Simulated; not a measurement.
## 2H-WS2 bilayer (AA) in a perpendicular field

The cell holds 6 atoms: 4 S and 2 W. Cell: a = 3.172 Å, b = 3.172 Å, c = 27.983 Å, α = 90.0°, β = 90.0°, γ = 120.0°. Regions: layer 1: 2H-WS2, 3 atoms (2 S and 1 W); layer 2: 2H-WS2, 3 atoms (2 S and 1 W). Vacuum lies along c.

```yaml
method: plane-wave DFT, r2SCAN-D4, built-in PAW (set soft_1); PAW set soft_1 (and 3 further levels or steps)
program: unnamed code
settings_of_one_run: cutoff 500 eV, 18×18×1 k-mesh, smearing width 0.02585 eV, 2 layers, stack 2H-WS2 bilayer (AA), PAW set soft 1
cost: 11 runs, 8.5 min in all on 4 threads of Arm Neoverse V1, shared host (the runs of this entry)
notes: The program’s warnings: xc potential rough in thin density. Semilocal functionals give gaps that are too small, and excitons are not included. Spin-orbit coupling is left out, which matters for the bands of elements this heavy.
gap_without_field: 1.72 eV
ionisation_energy_upper_face: 5.69 eV
electron_affinity_upper_face: 3.97 eV
equivalent_conductor_thickness_atoms_held: 10.1 Å
equivalent_conductor_thickness_atoms_relaxed: 10.1 Å
```

The induced dipole equals that of a perfect conductor 10.13 Å thick, while the outer atoms lie 9.98 Å apart; an out-of-plane ε follows only once a thickness t is chosen, by 1 − 1/ε = 10.13 Å / t. The gap goes from 1.72 eV to 1.41 eV at -0.25 V/Å.

[Logs are printed without paths, hosts, clocks, repeated set-up lines and the standing remarks that a program may print on its own settings, such as how far it seeks lower states.]

[Hosts, paths, dates, database ids (printed as entryN), source tags and the programs' standing remarks are cut or masked in the printed files.]

[Maps of the electrostatic potential energy from the program leave out the sawtooth potential of an applied field or a dipole correction, so their vacuum need not be flat; planar profiles and work functions include it.]
